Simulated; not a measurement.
# Gate voltage at the highest density: 2H-MoTe2 under 1T-HgBrI, AA'

A layer charged from two gates alike needs a voltage that grows with the carrier density; the slope is e over the total capacitance.

How it was computed: unnamed code, plane waves with PAW datasets (the program's set soft_2), LDA; isolated slab, charged sheets 5 Å from the outer atoms behind model barriers, atoms held, Fermi-Dirac smearing of 0.05 eV. The voltage is that of the gates (their mean) against the layer's Fermi level, from the uncharged case, which has a gap of 0.39 eV.

| run | added electrons (10¹³ per cm²) | gate voltage (V) |
| --- | --- | --- |
| run 1 | 1.00 | 0.50 |
| run 2 | 3.00 | 1.27 |
| run 3 | 10.00 | ? |

Q: Estimate the withheld value from the rows shown.

Two rows fix a line: slope = (1.27 − 0.50) / (3.00 − 1.00) = 0.3850, intercept 0.1150. The capacitance is 1.602/0.3850 = 4.16 µF/cm², against 3.54 µF/cm² for plates 5 Å apart in vacuum on both sides; it is the larger, as where the added charge has its centre outside the outer atoms (not examined here). The intercept is mostly the shift of the Fermi level from inside the gap to the band edge. At 10.00 it gives 0.3850 × 10.00 + 0.1150 = 3.97 V, beyond the rows fitted. Rounding of the rows alone allows about ±0.040 V there; two rows can't show whether the line holds.

The run itself gives 3.79 V: a miss of −0.18 V, or 4.7 % of the value. The capacitance rises towards the highest density.

Caveats: The gates are model sheets, not atoms, and low densities sample few k-points. Spin-orbit coupling is left out, which changes the bands of elements this heavy.

Measured cost of this study's runs, whether or not they are used above (LDA, HgTe2MoIBr, 6 atoms, cutoff 420 eV), all on 4 threads of Intel Xeon Platinum 8124M at 3.00GHz (Skylake/Cascade Lake), shared host:

| run | charge | k-mesh | wall time |
| --- | --- | --- | --- |
| cell relaxation | 0 | 12×12×1 | 2.2 min |
| SCF, bands and DOS | 0 | 36×36×1 | 3.1 min |
| SCF | -0.011792 | 36×36×1 | 3.1 min |
| SCF | +0.011792 | 36×36×1 | 3.1 min |
| SCF | -0.035374 | 36×36×1 | 3.2 min |
| SCF | +0.035374 | 36×36×1 | 3 min |
| SCF, bands and DOS | -0.117914 | 36×36×1 | 3.6 min |
| SCF, bands and DOS | +0.117914 | 36×36×1 | 3.3 min |
| relaxation of atoms | +0.117914 | 18×18×1 | 2.1 min |
| relaxation of atoms | -0.117914 | 18×18×1 | 2.7 min |
